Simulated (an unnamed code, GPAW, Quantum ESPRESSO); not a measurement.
# ZrSi2: valence-band photoemission

What would valence photoemission of ZrSi2 look like, and what sets its shape?

Method: DFT, PBE, plane-wave PAW, default files, scalar-relativistic, in the first sound run; inputs show where later runs differ, in the unnamed code, Quantum ESPRESSO 7.5 and GPAW 26.7.0.

This is a report of a sequence of runs, with most program output left out.

The database entry behind the starting cell differs from later determinations by our own check (a about 0.3 % long), so it need not match the best structure at ambient conditions.

### 1. Starting point

Symmetry: Cmcm, No. 63, orthorhombic system. Conventional cell: a = 3.706 Å, b = 14.735 Å, c = 3.672 Å, α = 90.00°, β = 90.00°, γ = 90.00°. Zr has 10 Si at 2.72 to 2.97 Å nearest. Si has 4 Si at 2.61 Å and 4 Zr at 2.81 to 2.83 Å nearest. Si has 2 Si at 2.40 Å and 6 Zr at 2.72 to 2.97 Å nearest. Farther neighbours are not listed.

### 2. Self-consistent run, DOS and bands

The base run gives the projected DOS, from which the spectra are built. The DOS is taken on a denser mesh than the density.

The input, input.yaml:

```yaml
crystal:
  lattice:
    - [1.853, -7.3675, 0.0]
    - [1.853, 7.3675, 0.0]
    - [0.0, 0.0, 3.672]
  atoms:
    - { symbol: Zr, position: [0.1054, 0.8946, 0.25] }
    - { symbol: Zr, position: [0.8946, 0.1054, 0.75] }
    - { symbol: Si, position: [0.7504, 0.2496, 0.25] }
    - { symbol: Si, position: [0.2496, 0.7504, 0.75] }
    - { symbol: Si, position: [0.4478, 0.5522, 0.25] }
    - { symbol: Si, position: [0.5522, 0.4478, 0.75] }
kpoints:
  mp_grid: { grid: [10, 10, 10] }
  band_path:
    path:
      - [[0.0, 0.0, 0.0], [-0.5, 0.5, 0.0], [-0.265814, 0.734186, 0.0]]
      - [[0.265814, 0.265814, 0.0], [0.0, 0.0, 0.0], [0.0, 0.0, 0.5], [0.265814, 0.265814, 0.5]]
      - [[-0.265814, 0.734186, 0.5], [-0.5, 0.5, 0.5], [-0.5, 0.5, 0.0]]
      - [[0.0, 0.0, 0.0], [0.0, 0.5, 0.0], [0.0, 0.5, 0.5]]
    npoints: 10
scf:
  occupations: { method: fermi_dirac, width: 0.05 }
  n_extra_bands: 16
hamiltonian:
  xc: pbe
  pseudopotentials: { kind: paw }
output:
  forces: true
  stress: true
  dos:
    projected: true
    de: 0.05
    e_range: [-30, 12]
    nscf_kmesh: { grid: [16, 16, 16] }
  fatbands: true
  write_density: true
  write_potential: true
  elf: true
  volumetric_format: npy
```

Launch:

```bash
> dft run input.yaml --threads 4 --pin off --max-ram 8192MiB --backend cpu --events-out ev --progress --plain --runs-dir out
```

Run time: 30 s. Hardware: 4 threads of Arm Neoverse V2, shared host; peak memory 1.4 GiB; 1.9 min of CPU time.

Numbers from this step:

- free energy: -10914.9013 eV
- energy at zero smearing: -10914.8959 eV
- smearing term TS: 0.01078 eV
- Fermi energy: 12.68 eV
- symmetry operations: 8
- pressure: 0.7998 GPa
- zero of energy: Fermi level
- share of occupied states in no projected shell: 0.008 of the occupied states in the window
- DOS at the Fermi level: 1.268 states/eV/cell

Electronic bands along the path, in eV, zero at the Fermi level; # counts the bands kept:

```
     point     #9    #10    #11    #12    #13   #14   #15   #16
         Γ  -2.45  -2.38  -2.35  -0.11   1.11  1.38  1.39  1.60
   halfway  -2.46  -2.18  -1.61  -0.10   1.06  1.42  1.51  1.66
         Y  -2.63  -1.96  -1.46   0.31   1.02  1.12  1.46  1.72
   halfway  -2.23  -1.59  -0.54   0.10   0.14  0.17  0.82  1.94
        C0  -1.58  -1.48  -0.94  -0.65  -0.14  0.88  1.07  1.56
jump to Σ0  -1.58  -1.48  -0.94  -0.65  -0.14  0.88  1.07  1.56
   halfway  -2.26  -2.24  -1.57  -0.42   0.48  0.87  1.22  1.58
         Γ  -2.45  -2.38  -2.35  -0.11   1.11  1.38  1.39  1.60
   halfway  -2.25  -2.02  -0.71  -0.52  -0.01  0.55  1.50  1.73
         Z  -1.91  -1.91  -0.07  -0.07   0.10  0.10  1.51  1.51
   halfway  -3.02  -3.02  -1.80  -1.80   0.56  0.56  3.10  3.10
        A0  -3.26  -3.26  -2.15  -2.15   2.09  2.09  2.94  2.94
jump to E0  -3.26  -3.26  -2.15  -2.15   2.09  2.09  2.94  2.94
   halfway  -2.77  -2.77  -2.53  -2.53   1.86  1.86  2.20  2.20
         T  -2.22  -2.22  -0.92  -0.92   0.03  0.03  2.27  2.27
   halfway  -2.13  -1.78  -1.01  -0.97   0.78  1.01  1.07  1.89
         Y  -2.63  -1.96  -1.46   0.31   1.02  1.12  1.46  1.72
 jump to Γ  -2.45  -2.38  -2.35  -0.11   1.11  1.38  1.39  1.60
   halfway  -2.28  -1.76  -1.62  -0.28   0.60  0.81  0.92  1.64
         S  -1.84  -1.47  -0.87  -0.46  -0.46  0.86  0.93  2.08
   halfway  -3.08  -2.86  -2.04  -1.87   0.89  1.43  2.12  2.78
         R  -3.27  -3.27  -2.13  -2.13   2.16  2.16  3.09  3.09
```

Of the projections kept (Zr s, Zr d, Si s, Si p, not projected), the largest for each band there; the rest of the weight can lie on other orbitals:

```
point         #9        #10        #11        #12        #13        #14                 #15        #16
    Γ  Si p 0.50  Zr d 0.80  Si p 0.97  Si s 0.49  Zr d 0.94  Zr d 0.89  not projected 0.39  Zr d 0.97
    Y  Si p 0.80  Si p 0.92  Zr d 0.59  Si s 0.47  Zr d 0.94  Zr d 0.93           Zr d 0.67  Zr d 0.98
   C0  Zr d 0.60  Zr d 0.51  Zr d 0.79  Zr d 0.59  Zr d 0.53  Si s 0.34           Si p 0.78  Si p 0.49
   Σ0  Zr d 0.60  Zr d 0.51  Zr d 0.79  Zr d 0.59  Zr d 0.53  Si s 0.34           Si p 0.78  Si p 0.49
    Γ  Si p 0.50  Zr d 0.80  Si p 0.97  Si s 0.49  Zr d 0.94  Zr d 0.89  not projected 0.39  Zr d 0.97
    Z  Zr d 0.67  Zr d 0.67  Si p 0.53  Si p 0.53  Si p 0.67  Si p 0.67           Zr d 0.49  Zr d 0.49
```

The DOS has structure finer than the step of the table below, so its rows give means over 1 eV, whole bins alone (the curve runs from -28.5 to 6.58 eV). Peaks (eV: height): total -26.8: 44.9, -2.1: 6.48, 3.1: 6.16; Si 3p -5.1: 1.72, -2.8: 3.65, -2.1: 3.37, 4.9: 1.63; Zr 4d -2.1: 2.76, 0.8: 1.80, 3.1: 3.62, 4.5: 1.76; Si 3s -10.5: 1.23, -7.3: 1.06, -5.1: 0.386, 3.5: 0.572; Zr 5s -11.0: 0.203, -5.1: 0.216, 4.0: 0.443, 4.6: 0.511.

* holds the states left over by the projection beside any projected weight of its own. Table of DOS by E, zero at the Fermi level; means over each step; values in states/eV/cell:

```
E (eV)  total   Si 3p    Zr 4d   Si 3s    Zr 5s   Zr 5p*  Zr 4p
   -28      0       0        0       0        0        0      0
   -27   12.0   0.252   0.0133  0.0497   0.0129        0   11.7
   -26      0       0        0       0        0        0      0
   -25      0       0        0       0        0        0      0
   -24      0       0        0       0        0        0      0
   -23      0       0        0       0        0        0      0
   -22      0       0        0       0        0        0      0
   -21      0       0        0       0        0        0      0
   -20      0       0        0       0        0        0      0
   -19      0       0        0       0        0        0      0
   -18      0       0        0       0        0        0      0
   -17      0       0        0       0        0        0      0
   -16      0       0        0       0        0        0      0
   -15      0       0        0       0        0        0      0
   -14      0       0        0       0        0        0      0
   -13      0       0        0       0        0        0      0
   -12  0.256  0.0209  0.00193   0.139   0.0911  0.00238      0
   -11   1.07   0.182   0.0465   0.625    0.193   0.0242      0
   -10   1.51   0.367    0.148   0.859   0.0984   0.0374      0
    -9   1.23   0.358    0.169   0.630   0.0451   0.0235      0
    -8   1.24   0.370    0.198   0.621   0.0290   0.0203      0
    -7   1.54   0.413    0.288   0.761   0.0551   0.0249      0
    -6   1.07   0.456    0.181   0.352   0.0636   0.0148      0
    -5   2.10    1.27    0.382   0.270    0.142   0.0394      0
    -4   2.69    1.65    0.633   0.230    0.121   0.0633      0
    -3   4.47    2.62     1.46   0.201   0.0616    0.127      0
    -2   4.46    2.17     2.02   0.114   0.0282    0.121      0
    -1   1.85   0.688     1.04  0.0587  0.00804   0.0566      0
     0   1.66   0.550    0.901   0.114   0.0139   0.0796      0
     1   2.89   0.818     1.55   0.273   0.0381    0.211      0
     2   4.24    1.07     2.10   0.472    0.156    0.437      0
     3   5.26    1.11     2.88   0.516    0.261    0.490      0
     4   4.43    1.18     1.90   0.448    0.373    0.523      0
     5   4.33    1.51     1.34   0.321    0.345    0.814      0
     6   3.79    1.47    0.855   0.258    0.183     1.03      0
```

Simulated valence spectra by photon energy, shown to 13 eV, since a deeper line would dwarf them at some energies; the 100 % can be that line's tail at the edge; this run's widths, added to any smearing of the DOS itself: Gaussian 0.45 eV, Lorentzian 0.2 eV. The intensity by binding energy, zero at the Fermi level; values in % of the maximum within 13 eV:

```
binding energy (eV)  21.2 eV  150 eV  1486.7 eV  5414.7 eV  9251.7 eV
               -1.0     1.33    1.29       1.50       1.23      0.907
               -0.5     2.94    2.53       3.05       2.23       1.55
                0.0     15.3    11.4       14.6       9.46       6.05
                0.5     32.1    25.1       30.7       19.5       12.3
                1.0     49.9    39.2       47.7       30.0       18.7
                1.5     72.0    61.2       69.7       43.8       27.5
                2.0     98.6    95.1       97.9       61.7       39.1
                2.5     89.2    97.5       92.9       62.0       41.5
                3.0     71.3    94.6       81.6       61.2       44.9
                3.5     45.5    71.8       58.8       51.9       42.2
                4.0     34.5    60.1       49.6       50.8       44.7
                4.5     24.4    47.9       39.8       45.9       42.2
                5.0     21.9    48.1       40.1       50.7       48.3
                5.5     14.4    34.3       30.1       40.9       39.1
                6.0     11.0    27.4       30.0       46.3       44.6
                6.5     12.4    29.1       36.7       58.4       55.6
                7.0     15.8    39.3       50.3       81.3       77.6
                7.5     14.4    38.6       49.4       81.0       77.3
                8.0     10.9    31.2       39.1       64.1       61.0
                8.5     10.2    30.5       38.1       63.2       60.3
                9.0     9.80    31.1       39.3       66.7       64.3
                9.5     9.52    33.9       43.3       76.0       74.0
               10.0     9.00    36.9       48.4       88.2       86.9
               10.5     7.60    37.9       51.8       99.1       99.3
               11.0     3.34    24.4       34.4       71.1       73.9
               11.5        -    14.2       21.1       46.7       50.1
               12.0        -    6.34       9.97       22.7       24.6
               12.5        -    1.57       2.51       5.22       5.42
```

Maxima picked by a test of local sharpness, so broad peaks and shoulders can be missing; peaks within 0.45 eV of a curve's cut are left out. Valence peaks, by row:

```
photon energy (eV)  binding energy (eV)  height (% of the maximum within 13 eV)  main shell  its share (%)
              21.2                 7.15                                   16.11       Zr 4d          86.45
              21.2                  2.1                                     100       Zr 4d          96.28
               150                 26.9                                   424.7       Zr 4p          97.54
               150                10.35                                   39.12       Si 3s          71.25
               150                  7.2                                   41.48       Si 3s           59.1
               150                    5                                   48.22       Si 3p          62.36
               150                 2.75                                   99.53       Si 3p          60.09
               150                  2.2                                     100       Si 3p          55.24
              1487                 26.9                                    3054       Zr 4p           99.8
              1487                 10.4                                   52.87       Si 3s          81.17
              1487                 8.45                                   38.14       Si 3s          73.58
              1487                  7.2                                   53.19       Si 3s          70.75
              1487                    5                                   40.21       Zr 4d          39.73
              1487                  2.1                                     100       Zr 4d          79.17
              5415                 26.9                                    6140       Zr 4p          99.85
              5415                10.45                                     100       Si 3s           84.4
              5415                 7.25                                   86.97       Si 3s          85.69
              5415                 5.05                                   51.06       Si 3s          52.86
              5415                  2.8                                   63.48       Zr 4d           51.2
              5415                 2.15                                   63.48       Zr 4d          63.62
              9252                 26.9                                    5328       Zr 4p          99.84
              9252                10.45                                     100       Si 3s          82.24
              9252                 7.25                                   83.11       Si 3s          87.38
              9252                 5.05                                   48.66       Si 3s          54.05
              9252                 3.95                                   44.97       Si 3s          47.64
              9252                  2.9                                    45.1       Si 3s           39.4
```

The intensity has structure finer than the step of the table below, so its rows give means over 2 eV, whole bins alone (the curve runs from -28.5 to 1.38 eV). Peaks (eV: height): Zr L-beta2 -2.2: 99.9; Si K-beta -2.8: 99.9; Si K-beta, E along x -2.8: 133; Si K-beta, E along y -2.1: 130; Si K-beta, E along z -26.9: 11.1, -3.4: 82.5.

Shapes are the site's partial DOS without matrix elements, which overweights lines from ligand s bands. The intensity by emission energy less the core level's binding energy, zero at the Fermi level; means over each step; values in % of the unpolarised maximum:

```
emission energy less the core level's binding energy (eV)  Zr L-beta2  Si K-beta  Si K-beta, E along x  Si K-beta, E along y  Si K-beta, E along z  Si L2,3
                                                      -26       0.480       2.80                  2.94                  2.78                  2.68     1.31
                                                      -24       0.358      0.193                 0.198                 0.192                 0.191  0.00537
                                                      -22       0.417      0.147                 0.147                 0.145                 0.149  0.00586
                                                      -20       0.524      0.164                 0.162                 0.160                 0.170  0.00785
                                                      -18       0.695      0.211                 0.206                 0.203                 0.224   0.0118
                                                      -16       0.986      0.304                 0.291                 0.288                 0.334   0.0205
                                                      -14        1.58      0.530                 0.487                 0.493                 0.610   0.0498
                                                      -12        3.67       2.81                  2.24                  2.84                  3.37     16.4
                                                      -10        10.7       13.3                  10.5                  9.83                  19.5     72.3
                                                       -8        17.5       16.3                  14.5                  9.55                  24.8     61.0
                                                       -6        25.4       27.3                  28.1                  26.2                  27.6     37.1
                                                       -4        55.9       68.3                  73.1                  66.8                  65.2     21.0
                                                       -2        90.7       73.6                  77.0                  92.7                  50.9     10.9
                                                        0        36.5       12.4                  11.3                  14.6                  11.0     1.79
```

Window up to 6.6 eV. Shell moments, by row:

```
element  shell  occupied states an atom  centre of occupied part (eV)  rms width of occupied part (eV)  centre up to the window's top (eV)  rms width up to the window's top (eV)
     Zr     5s                   0.4756                        -7.766                            3.937                             -0.7303                                  6.402
     Zr     4p                    5.834                        -26.91                          0.07177                              -26.91                                0.07177
     Zr    5p*                    0.286                        -4.261                            3.024                               3.244                                  3.496
     Zr     4d                    3.434                        -3.274                            2.565                              0.6716                                  3.675
     Si     3s                    1.231                        -8.068                            3.202                               -4.33                                  6.018
     Si     3p                    2.744                        -4.591                            4.198                              -1.128                                   5.35
```

Valence density in the bc plane of the conventional cell at fractional x = 0.000, with atoms of Zr and Si within 0.2 Å of it. It is the smooth field of the valence electrons, not physical close to the nuclei.

Values in e/Å³, 6 rows by 16 columns, each cell a mean:
```
0.1 0.2 0.2 0.4 0.3 0.2 0.2 0.3 0.4 0.3 0.1 0.1 0.2 1.0 2.9 0.6
0.1 0.2 0.2 0.3 0.2 0.3 0.2 0.3 0.2 0.3 0.1 0.1 0.2 1.6 3.7 0.9
0.1 0.3 0.3 0.4 0.3 0.2 0.2 0.4 0.4 0.3 0.1 0.2 0.3 0.7 2.0 0.4
0.3 2.6 1.5 0.2 0.2 0.1 0.3 0.4 0.4 0.2 0.2 0.3 0.3 0.3 0.2 0.1
0.5 3.4 2.3 0.2 0.1 0.1 0.3 0.2 0.3 0.2 0.2 0.3 0.2 0.3 0.2 0.1
0.2 1.8 1.0 0.3 0.2 0.1 0.3 0.4 0.4 0.3 0.2 0.3 0.4 0.3 0.4 0.2
```
Columns run along b (14.7 Å), rows up along c (3.7 Å), edges of the conventional cell, whose origin can differ from the input's. Atoms in or near the plane, at fractional coordinates: Zr at (0.89, 0.75), Zr at (0.11, 0.25), Si at (0.25, 0.75), Si at (0.75, 0.25), Si at (0.55, 0.75), Si at (0.45, 0.25).

ELF in the bc plane of the conventional cell at fractional x = 0.000, with atoms of Zr and Si within 0.2 Å of it. It is the smooth field of the valence electrons, not physical close to the nuclei.

Ten even steps from '0' (0.06) to '9' (0.80), each cell a mean:
```
211111269855775457788866886312356533788621
233222599533797533466533576300123216867941
233323699544798533456424476300012116835951
222111489744787445677644686311234325888831
111232248876654468888888886334567742576311
114798524664322488767888764467657984111112
127857831331001576433665434698534797322233
128736831221001575432554334699544798432333
116989722442101587545776544588535896211122
112566336775433478888888875456668863232111
```
Columns run along b (14.7 Å), rows up along c (3.7 Å), edges of the conventional cell, whose origin can differ from the input's. Atoms in or near the plane, at fractional coordinates: Zr at (0.89, 0.75), Zr at (0.11, 0.25), Si at (0.25, 0.75), Si at (0.75, 0.25), Si at (0.55, 0.75), Si at (0.45, 0.25).

Electrostatic potential energy in the bc plane of the conventional cell at fractional x = 0.000, with atoms of Zr and Si within 0.2 Å of it. With pseudopotentials it is smooth inside the atoms' cores, unlike the true potential.

Ten even steps from '0' (-56 eV) to '9' (15 eV), each cell a mean:
```
999988998645799999998754689999999997533689
999999997311589999998521269999999986100379
999999996201489999998510158999999985000279
999999997423689999998632479999999986201479
999878899767899999888876789999988998655789
997433689999999997556899999998645799988999
985100379999999984113799999997311589999999
984000379999999973003799999996200489999999
986201589999999985225899999997423689999999
998656789988999998778888899999867899877899
```
Columns run along b (14.7 Å; values clipped at the 3rd and 97th percentile), rows up along c (3.7 Å), edges of the conventional cell, whose origin can differ from the input's. Atoms in or near the plane, at fractional coordinates: Zr at (0.89, 0.75), Zr at (0.11, 0.25), Si at (0.25, 0.75), Si at (0.75, 0.25), Si at (0.55, 0.75), Si at (0.45, 0.25).

The spectra weight each projected shell by its atomic cross section (Dirac–Hartree–Slater) and angular factor, for linear light with the analyser at 30° from the polarisation. Broadening, on top of any smearing of the DOS itself: a Gaussian of 0.45 eV and a Lorentzian of 0.2 eV plus 0 times the binding energy (full widths), Fermi edge at 77 K. Curves are cut 10 eV under the photon energy, above any shell that the free atom's threshold puts out of reach, or at the lower edge of the window: 11.2 eV at 21.2 eV, 28.6 eV at 150 eV, 28.6 eV at 1486.7 eV, 28.6 eV at 5414.7 eV and 28.6 eV at 9251.7 eV. A star in tables and legends marks shells that hold the states left over by the projection (0.8 % of the filled ones), a stand-in for orbitals that the files don't project on. Dipole terms alone, which is rough above 3 keV; no background, satellites or final-state effects.

[end of part 1 of 3]

[Logs are printed without paths, hosts, clocks, repeated set-up lines and the standing remarks that a program may print on its own settings, such as how far it seeks lower states.]

[Hosts, paths, dates, database ids (printed as entryN), source tags and the programs' standing remarks are cut or masked in the printed files.]

[Maps of the electrostatic potential energy from the unnamed code leave out the sawtooth potential of an applied field or a dipole correction, so their vacuum need not be flat; work functions include it.]

[Peak lists hold at most the 14 tallest peaks of each spectrum; further lines can be left out.]
